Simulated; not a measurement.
# NaNF6 (built on the sites of a database entry of NaSbF6): following an unstable mode, part 2 of 3

Which phase does NaNF6 (built on the sites of a database entry of NaSbF6) fall into along its unstable mode, and how much energy does it gain?

DFT PBEsol, scalar-relativistic, plane waves, PAW.

So far, highest frequency on the path or at a solved wavevector (cm⁻¹): step 2 (the dispersion) 784. Also lowest frequency on the path (cm⁻¹): step 2 -69.9.

The structure was built from a prototype and need not be the compound's stable phase.

## Step 6: Relaxation from the frozen mode

Starting from the lowest point found, all atoms and the cell are let go, so that strain and other modes of the same symmetry can join in.

input.yaml

```yaml
crystal:
  lattice:
    - [0.0, 3.8883187031, 3.8883187031]
    - [3.8883187031, 0.0, 3.8883187031]
    - [3.8883187031, 3.8883187031, 0.0]
  atoms:
    - { symbol: Na, position: [0.5, 0.5, 0.5] }
    - { symbol: "N", position: [0.0, 0.0, 0.0] }
    - { symbol: F, position: [0.8001369953, 0.2580563235, 0.1416696859] }
    - { symbol: F, position: [0.1707663453, 0.8292336547, 0.2289596641] }
    - { symbol: F, position: [0.1998630047, 0.7419436765, 0.8583303141] }
    - { symbol: F, position: [0.8292336547, 0.1707663453, 0.7710403359] }
    - { symbol: F, position: [0.2289596641, 0.1707663453, 0.7710403359] }
    - { symbol: F, position: [0.7710403359, 0.8292336547, 0.2289596641] }
kpoints:
  mp_grid: { grid: [6, 6, 6] }
hamiltonian:
  xc: pbesol
scf:
  occupations: { method: fixed }
output:
  forces: true
  stress: true
  eigenvalues: true
  write_density: true
  write_potential: true
  elf: true
  volumetric_format: npy
relax:
  adjacent_minimum: "off"
  f_tol: 0.002
  max_steps: 120
  cell: { stress_tol: 0.03 }
```

The run is started by

```
> dft run input.yaml --threads 8 --pin off --max-ram 14336MiB --backend cpu --events-out ev --progress --plain --runs-dir out
```

Numbers of over 12 decimals in the logs are rounded to 6 here.

What it wrote:

```text
[...]
Crystal: 8 atoms, lattice volume = 117.575 Å³
Basis set: ecut = 420 eV, 2277 PW (Γ), exchange–correlation on 80×80×80 points (8 copies of the dense FFT grid, shifted against one another)
Bands: 36, of which v1, the nominal top of the filled ones, is band 28 counted from 1 (27 counted from 0)
Symmetry: 4 space group operations
[...]
k-points: 68 of 216
[...]
SCF iter   1: F=—  HF=-6645.628543 eV  |F-HF|=—  |Δ(HF+E_count)|=         —  Δρ=9.06e-3  dr2=3.94e-2  ethr=1.77e-3  ⟨swp⟩=4.0  Hψ=8947  notcnv=0  defer=273
[...]
SCF iter   8: F=-6645.618183 eV  HF=-6645.618183 eV  |F-HF|=7.19e-8  |Δ(HF+E_count)|=   1.08e-6  Δρ=6.62e-6  dr2=7.19e-8  ethr=1.79e-10  ⟨swp⟩=12.7  Hψ=17774  notcnv=0
SCF 1 converged in 8 iterations: F = -6645.618183 eV  dr2 = 7.19e-8
[...]
relax step   1: F+E_penalty+E_count = -6645.61818286 eV  Δ(F+E_penalty+E_count) = +0.000e0 eV  max|allowed force component| = 5.292e-1 eV/Å  Δτ_max = 0.0000 Å  P = -2.177 GPa  Ω = 117.575 Å³  (8 SCF iters, dr2 threshold 1.00e-7 eV, accepted)
Crystal: 8 atoms, lattice volume = 115.971 Å³
Basis set: ecut = 420 eV, 2237 PW (Γ), exchange–correlation on 80×80×80 points (8 copies of the dense FFT grid, shifted against one another)
[...]
iter 1 solved again at ethr=4.48e-5 eV; its pass at ethr=3.10e-3 eV (dr2=2.51e-2 eV) is discarded
[...]
SCF iter   8: F=-6645.667547 eV  HF=-6645.667547 eV  |F-HF|=3.24e-8  |Δ(HF+E_count)|=   2.31e-7  Δρ=1.06e-5  dr2=9.58e-8  ethr=1.43e-9  ⟨swp⟩=7.0  Hψ=15391  notcnv=0
SCF 2 converged in 8 iterations: F = -6645.667547 eV  dr2 = 9.58e-8
relax step   2: F+E_penalty+E_count = -6645.66754742 eV  Δ(F+E_penalty+E_count) = -4.936e-2 eV  max|allowed force component| = 3.142e-1 eV/Å  Δτ_max = 0.0333 Å  P = -1.162 GPa  Ω = 115.971 Å³  energy of the carried Pulay correction = +7.928e-3 eV  (8 SCF iters, dr2 threshold 8.00e-7 eV, accepted)
Crystal: 8 atoms, lattice volume = 112.841 Å³
Basis set: ecut = 420 eV, 2195 PW (Γ), exchange–correlation on 80×80×80 points (8 copies of the dense FFT grid, shifted against one another)
[...]
SCF iter   8: F=-6645.730696 eV  HF=-6645.730696 eV  |F-HF|=1.04e-7  |Δ(HF+E_count)|=   4.73e-7  Δρ=7.77e-6  dr2=9.11e-8  ethr=1.43e-9  ⟨swp⟩=13.6  Hψ=18017  notcnv=0
SCF 3 converged in 8 iterations: F = -6645.730696 eV  dr2 = 9.11e-8
relax step   3: F+E_penalty+E_count = -6645.73069649 eV  Δ(F+E_penalty+E_count) = -6.315e-2 eV  max|allowed force component| = 9.449e-2 eV/Å  Δτ_max = 0.0980 Å  P = +0.271 GPa  Ω = 112.841 Å³  energy of the carried Pulay correction = +2.371e-2 eV  (8 SCF iters, dr2 threshold 8.00e-7 eV, accepted)
[... from here on, the SCF cycles and remarks between the steps are left out ...]
relax step   4: F+E_penalty+E_count = -6645.82359822 eV  Δ(F+E_penalty+E_count) = -9.290e-2 eV  max|allowed force component| = 1.293e-1 eV/Å  Δτ_max = 0.1986 Å  P = -0.196 GPa  Ω = 108.718 Å³  energy of the carried Pulay correction = +4.517e-2 eV  (8 SCF iters, dr2 threshold 7.89e-7 eV, accepted)
relax step   5: F+E_penalty+E_count = -6645.85934403 eV  Δ(F+E_penalty+E_count) = -3.575e-2 eV  max|allowed force component| = 7.441e-2 eV/Å  Δτ_max = 0.0894 Å  P = -0.061 GPa  Ω = 107.298 Å³  energy of the carried Pulay correction = +5.274e-2 eV  (8 SCF iters, dr2 threshold 8.00e-7 eV, accepted)
relax step   6: F+E_penalty+E_count = -6645.87882022 eV  Δ(F+E_penalty+E_count) = -1.948e-2 eV  max|allowed force component| = 4.301e-2 eV/Å  Δτ_max = 0.0784 Å  P = +0.009 GPa  Ω = 106.546 Å³  energy of the carried Pulay correction = +5.679e-2 eV  (7 SCF iters, dr2 threshold 5.34e-7 eV, accepted)
relax step   7: F+E_penalty+E_count = -6645.89399519 eV  Δ(F+E_penalty+E_count) = -1.517e-2 eV  max|allowed force component| = 3.083e-1 eV/Å  Δτ_max = 0.1903 Å  P = -1.470 GPa  Ω = 103.286 Å³  energy of the carried Pulay correction = +7.467e-2 eV  (9 SCF iters, dr2 threshold 1.57e-7 eV, rejected (line search))
relax step   8: F+E_penalty+E_count = -6645.90190754 eV  Δ(F+E_penalty+E_count) = -2.309e-2 eV  max|allowed force component| = 3.197e-2 eV/Å  Δτ_max = 0.0951 Å  P = -0.030 GPa  Ω = 104.996 Å³  energy of the carried Pulay correction = +6.522e-2 eV  (11 SCF iters, accepted)
relax step   9: F+E_penalty+E_count = -6645.92243948 eV  Δ(F+E_penalty+E_count) = -2.053e-2 eV  max|allowed force component| = 6.298e-2 eV/Å  Δτ_max = 0.0979 Å  P = -0.224 GPa  Ω = 103.068 Å³  energy of the carried Pulay correction = +7.588e-2 eV  (8 SCF iters, dr2 threshold 8.54e-8 eV, accepted)
relax step  10: F+E_penalty+E_count = -6645.93401689 eV  Δ(F+E_penalty+E_count) = -1.158e-2 eV  max|allowed force component| = 1.350e-2 eV/Å  Δτ_max = 0.0614 Å  P = -0.019 GPa  Ω = 102.054 Å³  energy of the carried Pulay correction = +8.156e-2 eV  (7 SCF iters, dr2 threshold 7.13e-7 eV, accepted)
relax step  11: F+E_penalty+E_count = -6645.95381516 eV  Δ(F+E_penalty+E_count) = -1.980e-2 eV  max|allowed force component| = 2.145e-1 eV/Å  Δτ_max = 0.1955 Å  P = -0.900 GPa  Ω = 98.207 Å³  energy of the carried Pulay correction = +1.036e-1 eV  (9 SCF iters, dr2 threshold 2.47e-8 eV, rejected (line search))
relax step  12: F+E_penalty+E_count = -6645.95087815 eV  Δ(F+E_penalty+E_count) = -1.686e-2 eV  max|allowed force component| = 3.282e-2 eV/Å  Δτ_max = 0.0785 Å  P = +0.098 GPa  Ω = 99.951 Å³  energy of the carried Pulay correction = +9.351e-2 eV  (11 SCF iters, accepted)
relax step  13: F+E_penalty+E_count = -6645.95936253 eV  Δ(F+E_penalty+E_count) = -8.484e-3 eV  max|allowed force component| = 1.086e-1 eV/Å  Δτ_max = 0.0939 Å  P = -0.255 GPa  Ω = 98.370 Å³  energy of the carried Pulay correction = +1.027e-1 eV  (8 SCF iters, dr2 threshold 1.64e-7 eV, rejected (line search))
relax step  14: F+E_penalty+E_count = -6645.95671292 eV  Δ(F+E_penalty+E_count) = -5.835e-3 eV  max|allowed force component| = 9.508e-3 eV/Å  Δτ_max = 0.0454 Å  P = -0.047 GPa  Ω = 99.330 Å³  energy of the carried Pulay correction = +9.708e-2 eV  (11 SCF iters, accepted)
relax step  15: F+E_penalty+E_count = -6645.96324815 eV  Δ(F+E_penalty+E_count) = -6.535e-3 eV  max|allowed force component| = 1.992e-2 eV/Å  Δτ_max = 0.0386 Å  P = -0.045 GPa  Ω = 98.333 Å³  energy of the carried Pulay correction = +1.029e-1 eV  (9 SCF iters, dr2 threshold 5.04e-8 eV, accepted)
[...]
relax step  56: F+E_penalty+E_count = -6645.96058255 eV  Δ(F+E_penalty+E_count) = -9.454e-4 eV  max|allowed force component| = 1.209e-3 eV/Å  Δτ_max = 0.0014 Å  P = +0.000 GPa  Ω = 97.029 Å³  energy of the carried Pulay correction = -1.618e-3 eV  (9 SCF iters, accepted)
relax step  57: F+E_penalty+E_count = -6645.96250986 eV  Δ(F+E_penalty+E_count) = -1.927e-3 eV  max|allowed force component| = 1.597e-3 eV/Å  Δτ_max = 0.0000 Å  P = +0.037 GPa  Ω = 97.029 Å³  stress off target by 8.63e-2 GPa  SCF on the basis re-selected at this cell (its energy is not comparable with the rows above)  (7 SCF iters)
relax step  58: F+E_penalty+E_count = -6645.96094363 eV  Δ(F+E_penalty+E_count) = +1.566e-3 eV  max|allowed force component| = 3.471e-3 eV/Å  Δτ_max = 0.0097 Å  P = +0.011 GPa  Ω = 97.325 Å³  energy of the carried Pulay correction = -1.814e-3 eV  (8 SCF iters, dr2 threshold 1.86e-8 eV, accepted)
relax step  59: F+E_penalty+E_count = -6645.96076483 eV  Δ(F+E_penalty+E_count) = +1.788e-4 eV  max|allowed force component| = 8.761e-4 eV/Å  Δτ_max = 0.0024 Å  P = -0.006 GPa  Ω = 97.359 Å³  energy of the carried Pulay correction = -2.001e-3 eV  (8 SCF iters, dr2 threshold 7.53e-10 eV, accepted)
relax step  60: F+E_penalty+E_count = -6645.96294725 eV  Δ(F+E_penalty+E_count) = -2.182e-3 eV  max|allowed force component| = 1.122e-3 eV/Å  Δτ_max = 0.0000 Å  P = +0.037 GPa  Ω = 97.359 Å³  stress off target by 7.78e-2 GPa  SCF on the basis re-selected at this cell (its energy is not comparable with the rows above)  (6 SCF iters)
relax step  61: F+E_penalty+E_count = -6645.96129403 eV  Δ(F+E_penalty+E_count) = +1.653e-3 eV  max|allowed force component| = 1.810e-3 eV/Å  Δτ_max = 0.0068 Å  P = -0.006 GPa  Ω = 97.664 Å³  energy of the carried Pulay correction = -1.830e-3 eV  (7 SCF iters, dr2 threshold 1.51e-8 eV, accepted)
relax step  62: F+E_penalty+E_count = -6645.96325464 eV  Δ(F+E_penalty+E_count) = -1.961e-3 eV  max|allowed force component| = 1.805e-3 eV/Å  Δτ_max = 0.0000 Å  P = +0.033 GPa  Ω = 97.664 Å³  stress off target by 5.60e-2 GPa  SCF on the basis re-selected at this cell (its energy is not comparable with the rows above)  (6 SCF iters)
relax step  63: F+E_penalty+E_count = -6645.96175180 eV  Δ(F+E_penalty+E_count) = +1.503e-3 eV  max|allowed force component| = 8.438e-4 eV/Å  Δτ_max = 0.0070 Å  P = +0.015 GPa  Ω = 97.937 Å³  energy of the carried Pulay correction = -1.644e-3 eV  (8 SCF iters, dr2 threshold 7.85e-9 eV, accepted)
relax step  64: F+E_penalty+E_count = -6645.96341520 eV  Δ(F+E_penalty+E_count) = -1.663e-3 eV  max|allowed force component| = 7.169e-4 eV/Å  Δτ_max = 0.0000 Å  P = +0.032 GPa  Ω = 97.937 Å³  stress off target by 6.64e-2 GPa  SCF on the basis re-selected at this cell (its energy is not comparable with the rows above)  (7 SCF iters)
relax step  65: F+E_penalty+E_count = -6645.96179466 eV  Δ(F+E_penalty+E_count) = +1.621e-3 eV  max|allowed force component| = 6.240e-4 eV/Å  Δτ_max = 0.0071 Å  P = +0.010 GPa  Ω = 98.222 Å³  energy of the carried Pulay correction = -1.722e-3 eV  (8 SCF iters, dr2 threshold 1.10e-8 eV, accepted)
relax step  66: F+E_penalty+E_count = -6645.96363506 eV  Δ(F+E_penalty+E_count) = -1.840e-3 eV  max|allowed force component| = 9.348e-4 eV/Å  Δτ_max = 0.0000 Å  P = +0.019 GPa  Ω = 98.222 Å³  stress off target by 4.35e-2 GPa  SCF on the basis re-selected at this cell (its energy is not comparable with the rows above)  (7 SCF iters)
relax step  67: F+E_penalty+E_count = -6645.96219317 eV  Δ(F+E_penalty+E_count) = +1.442e-3 eV  max|allowed force component| = 1.478e-3 eV/Å  Δτ_max = 0.0057 Å  P = +0.003 GPa  Ω = 98.475 Å³  energy of the carried Pulay correction = -1.502e-3 eV  (8 SCF iters, dr2 threshold 4.74e-9 eV, accepted)
relax step  68: F+E_penalty+E_count = -6645.96378792 eV  Δ(F+E_penalty+E_count) = -1.595e-3 eV  max|allowed force component| = 1.387e-3 eV/Å  Δτ_max = 0.0000 Å  P = +0.011 GPa  Ω = 98.475 Å³  stress off target by 4.52e-2 GPa  SCF on the basis re-selected at this cell (its energy is not comparable with the rows above)  (7 SCF iters)
relax step  69: F+E_penalty+E_count = -6645.96285982 eV  Δ(F+E_penalty+E_count) = +9.281e-4 eV  max|allowed force component| = 3.210e-3 eV/Å  Δτ_max = 0.0036 Å  P = +0.003 GPa  Ω = 98.636 Å³  energy of the carried Pulay correction = -9.599e-4 eV  (7 SCF iters, dr2 threshold 5.12e-9 eV, accepted)
relax step  70: F+E_penalty+E_count = -6645.96265661 eV  Δ(F+E_penalty+E_count) = +2.032e-4 eV  max|allowed force component| = 2.302e-3 eV/Å  Δτ_max = 0.0007 Å  P = -0.001 GPa  Ω = 98.672 Å³  energy of the carried Pulay correction = -1.164e-3 eV  (7 SCF iters, dr2 threshold 2.47e-9 eV, accepted)
relax step  71: F+E_penalty+E_count = -6645.96264777 eV  Δ(F+E_penalty+E_count) = +8.839e-6 eV  max|allowed force component| = 6.042e-4 eV/Å  Δτ_max = 0.0011 Å  P = -0.005 GPa  Ω = 98.674 Å³  energy of the carried Pulay correction = -1.174e-3 eV  (7 SCF iters, dr2 threshold 3.31e-10 eV, accepted)
[...]
SCF iter   6: F=-6645.963631 eV  HF=-6645.963631 eV  |F-HF|=0.00e0  |Δ(HF+E_count)|=  2.11e-10  Δρ=1.06e-7  dr2=8.26e-12  ethr=1.00e-12  ⟨swp⟩=11.3  Hψ=12963  notcnv=0
SCF 72 converged in 6 iterations: F = -6645.963631 eV  dr2 = 8.26e-12
relax step  72: F+E_penalty+E_count = -6645.96363104 eV  Δ(F+E_penalty+E_count) = -9.833e-4 eV  max|allowed force component| = 7.207e-4 eV/Å  Δτ_max = 0.0000 Å  P = +0.000 GPa  Ω = 98.674 Å³  stress off target by 2.08e-2 GPa  SCF on the basis re-selected at this cell (its energy is not comparable with the rows above)  (6 SCF iters)
[...]
SCF converged after 6 iterations
Free energy (F): -6645.963631 eV
[...]
Internal energy: -6645.963631 eV  (E = F + TS)
E sigma→0 (E₀):  -6645.963631 eV
Fermi energy:    -0.560143 eV
[...]
--- Forces (eV/Å), atoms counted from 1 ---
  atom   1  Na     0.00000000     0.00000000     0.00000000
  atom   2  N      0.00000000    -0.00000000     0.00000000
  atom   3  F      0.00049624     0.00019878    -0.00019878
  atom   4  F      0.00072071    -0.00032071     0.00002966
  atom   5  F     -0.00049624    -0.00019878     0.00019878
  atom   6  F     -0.00072071     0.00032071    -0.00002966
  atom   7  F     -0.00072071     0.00002966    -0.00032071
  atom   8  F      0.00072071    -0.00002966     0.00032071
  max |Σ_I F_I| component: 1.08e-19 eV/Å
--- Stress (GPa, compression-positive) ---
       -0.020585      -0.001783       0.001783
       -0.001783       0.010434      -0.006862
        0.001783      -0.006862       0.010434
  P = ⅓ Tr σ = 0.0001 GPa (0.001 kbar)
--- Band table (eV; the first three rows and the last of 68) ---
  k-point 0: bands = [... 24 lower, -1.3138, -0.8779, -0.8239, -0.5601, 1.4520, 5.1387, 5.3810, 5.7127, ... 4 higher]
  k-point 1: bands = [... 24 lower, -1.3201, -0.9082, -0.8268, -0.5837, 1.6227, 5.0563, 5.2243, 5.7172, ... 4 higher]
  k-point 2: bands = [... 24 lower, -1.3176, -0.9813, -0.8191, -0.6092, 1.9373, 4.8873, 4.8941, 5.7257, ... 4 higher]
  k-point 67: bands = [... 24 lower, -1.6325, -0.9071, -0.7602, -0.6961, 1.9747, 4.8890, 5.1471, 5.8017, ... 4 higher]
--- Relaxed structure (57 steps of the walk, 51 accepted, 15 SCFs on fresh bases) ---
  F+E_penalty+E_count = -6645.96363104 eV   max|allowed force component| = 7.207e-4 eV/Å   (the final SCF, on the basis selected at the relaxed cell)
  cell:  # Å, volume = 98.6737 Å³
    - [0.0, 4.105498, 4.105498]
    - [2.760373, 0.332016, 3.773482]
    - [3.322183, 4.335292, -0.229794]
  atoms:
    - { symbol: Na, position: [0.500000, 0.500000, 0.5] }
    - { symbol: N, position: [1.0079475851146176e-18, 0, 1.788469780374112e-19] }
    - { symbol: F, position: [0.806010, 0.417625, -0.029645] }
    - { symbol: F, position: [0.068088, 1.005359, 0.241484] }
    - { symbol: F, position: [0.193990, 0.582375, 1.029645] }
    - { symbol: F, position: [0.931912, -0.00535898, 0.758516] }
    - { symbol: F, position: [0.314931, -0.00535898, 0.758516] }
    - { symbol: F, position: [0.685069, 1.005359, 0.241484] }
```

Wall time 2.5 min (8 threads of Arm Neoverse V2, shared host); peak memory 0.68 GiB.

Step by step (22 of 72):

| step | energy less that of the first step (eV) | largest force component (eV/Å) | pressure (GPa) | volume (Å³) |
| --- | --- | --- | --- | --- |
| 1 | 0.0000 | 0.5292 | -2.18 | 117.58 |
| 4 | -0.2054 | 0.1293 | -0.20 | 108.72 |
| 8 | -0.2837 | 0.0320 | -0.03 | 105.00 |
| 11 | -0.3356 | 0.2145 | -0.90 | 98.21 |
| 15 | -0.3451 | 0.0199 | -0.05 | 98.33 |
| 18 | -0.3452 | 0.0032 | 0.01 | 98.35 |
| 21 | -0.3457 | 0.0031 | 0.00 | 98.29 |
| 25 | -0.3386 | 0.0393 | 0.63 | 94.56 |
| 28 | -0.3410 | 0.0064 | 0.05 | 95.50 |
| 31 | -0.3401 | 0.0010 | 0.00 | 95.73 |
| 35 | -0.3362 | 0.0025 | -0.01 | 95.08 |
| 38 | -0.3362 | 0.0049 | 0.05 | 94.91 |
| 42 | -0.3361 | 0.0015 | 0.00 | 95.42 |
| 45 | -0.3374 | 0.0016 | 0.00 | 95.86 |
| 48 | -0.3388 | 0.0023 | 0.00 | 96.31 |
| 52 | -0.3401 | 0.0015 | 0.00 | 96.77 |
| 55 | -0.3402 | 0.0902 | -0.33 | 97.08 |
| 58 | -0.3428 | 0.0035 | 0.01 | 97.33 |
| 62* | -0.3451 | 0.0018 | 0.03 | 97.66 |
| 65 | -0.3436 | 0.0006 | 0.01 | 98.22 |
| 69 | -0.3447 | 0.0032 | 0.00 | 98.64 |
| 72* | -0.3454 | 0.0007 | 0.00 | 98.67 |

Relaxation steps marked * repeat the geometry before them on a plane-wave basis chosen anew for their cell, so energy and pressure can jump there. Other such steps can lie between the rows shown. Relaxation steps 7, 11, 13, 25, 27, 55 were tried and not accepted.

Forces are held to the 4 operations that the run works with; a distortion that breaks them can't arise in this run.

| cell as run | before | after | change |
| --- | --- | --- | --- |
| a (Å) | 5.499 | 5.806 | +5.6 % |
| b (Å) | 5.499 | 4.687 | -14.8 % |
| c (Å) | 5.499 | 5.467 | -0.6 % |
| α (°) | 60.00 | 67.65 | +12.8 % |
| β (°) | 60.00 | 57.92 | -3.5 % |
| γ (°) | 60.00 | 51.73 | -13.8 % |
| volume (Å³/atom) | 14.70 | 12.33 | -16.1 % |

The atoms that moved most (Å, as changes of fractional coordinates times the final cell):

| atom | dx | dy | dz | length |
| --- | --- | --- | --- | --- |
| F3 | -0.129 | -0.666 | 0.666 | 0.950 |
| F5 | 0.129 | 0.666 | -0.666 | 0.950 |
| F7 | -0.528 | 0.240 | -0.309 | 0.657 |
| F4 | 0.528 | -0.309 | 0.240 | 0.657 |
| F6 | -0.528 | 0.309 | -0.240 | 0.657 |
| F8 | 0.528 | -0.240 | 0.309 | 0.657 |

This step gave:

```yaml
pressure: 9.40e-5 GPa
gap_on_the_k_mesh: 2.012 eV
volume_per_atom: 12.33 Å³
```

Valence density in the ac plane of the cell as run, not the conventional one, at fractional y = 0.005, with atoms of N and F within 0.2 Å of it. It is the smooth field of the valence electrons, not physical close to the nuclei.

Ten even steps from '_' (0 e/Å³) to '@' (11 e/Å³), each cell a mean:
```
::::__________________________..
........::..______________..::..
..____::****..____________--##==
--____..**@@==____________::##@@
--______::++--______________::++
..________....__________________
________________________________
________________________________
________________________________
--..______________..--..______..
####::____________::####::____..
==@@++..__________..**@@==..____
..----..____________..----..____
....________________________..::
::..________________________..::
```
Columns run along a (5.8 Å), rows up along c (5.5 Å). Atoms in or near the plane, at fractional coordinates: N at (0.00, 0.00), F at (0.07, 0.24), F at (0.93, 0.76), F at (0.31, 0.76), F at (0.69, 0.24).

Electrostatic potential energy in the ac plane of the cell as run, not the conventional one, at fractional y = 0.005, with atoms of N and F within 0.2 Å of it. With pseudopotentials it is smooth inside the atoms' cores, unlike the true potential.

Ten even steps from '_' (-45 eV) to '@' (8 eV), each cell a mean:
```
____++%%@@@@@@@@@@@@@@@@@@%%**..
--::**++==##@@@@@@@@@@@@@@++==++
++####--__::**@@@@@@@@@@%%--__..
::%%%%++..__::%%@@@@@@@@@@++____
::##@@%%++..::##@@@@@@@@@@%%==..
**@@@@@@@@##**%%@@@@@@@@@@@@@@##
@@@@@@@@@@@@@@@@@@@@@@@@@@@@@@@@
@@@@@@@@@@@@@@@@@@@@@@@@@@@@@@@@
%%@@@@@@@@@@@@@@@@%%@@@@@@@@@@@@
--++%%@@@@@@@@@@@@==--**@@@@@@++
____==@@@@@@@@@@@@--__..++@@@@==
..__..##@@@@@@@@@@##..__..**%%##
++::::**@@@@@@@@@@@@**::::++**++
::**##%%@@@@@@@@@@@@@@%%####::__
__::##@@@@@@@@@@@@@@@@@@@@%%--__
```
Columns run along a (5.8 Å; values clipped at the 3rd and 97th percentile), rows up along c (5.5 Å). Atoms in or near the plane, at fractional coordinates: N at (0.00, 0.00), F at (0.07, 0.24), F at (0.93, 0.76), F at (0.31, 0.76), F at (0.69, 0.24).

ELF in the ac plane of the cell as run, not the conventional one, at fractional y = 0.005, with atoms of N and F within 0.2 Å of it. It is the smooth field of the valence electrons, not physical close to the nuclei.

Ten even steps from '_' (0.00) to '@' (0.84), each cell a mean:
```
==##**----::..________..----++##
########%%%%**::____..++%%@@####
**--==####%%@@**..____==%%@@####
%%==..######@@%%--____..**@@##**
@@##..==@@@@%%%%==______::**%%%%
@@%%--..**@@%%**::________..==##
==++--__..==++::______________..
__________________..::..__..::..
**--____________--##%%**....**%%
@@##++::______..**%%@@@@++..**@@
%%##%%**::____::**%%##%%%%::::%%
##**@@@@++..____++@@%%**##++::++
####@@@@##::____::##@@@@%%##****
####****++::______::++******%%**
--##--..__________________::##==
```
Columns run along a (5.8 Å), rows up along c (5.5 Å). Atoms in or near the plane, at fractional coordinates: N at (0.00, 0.00), F at (0.07, 0.24), F at (0.93, 0.76), F at (0.31, 0.76), F at (0.69, 0.24).

The distorted start has space group C2/m; the relaxation ends in C2/m.

(Continued in part 3 of 3.)

[Logs are printed without paths, hosts, clocks, repeated set-up lines and the standing remarks that a program may print on its own settings, such as how far it seeks lower states.]

[Hosts, paths, dates, database ids (printed as entryN), source tags and the programs' standing remarks are cut or masked in the printed files.]
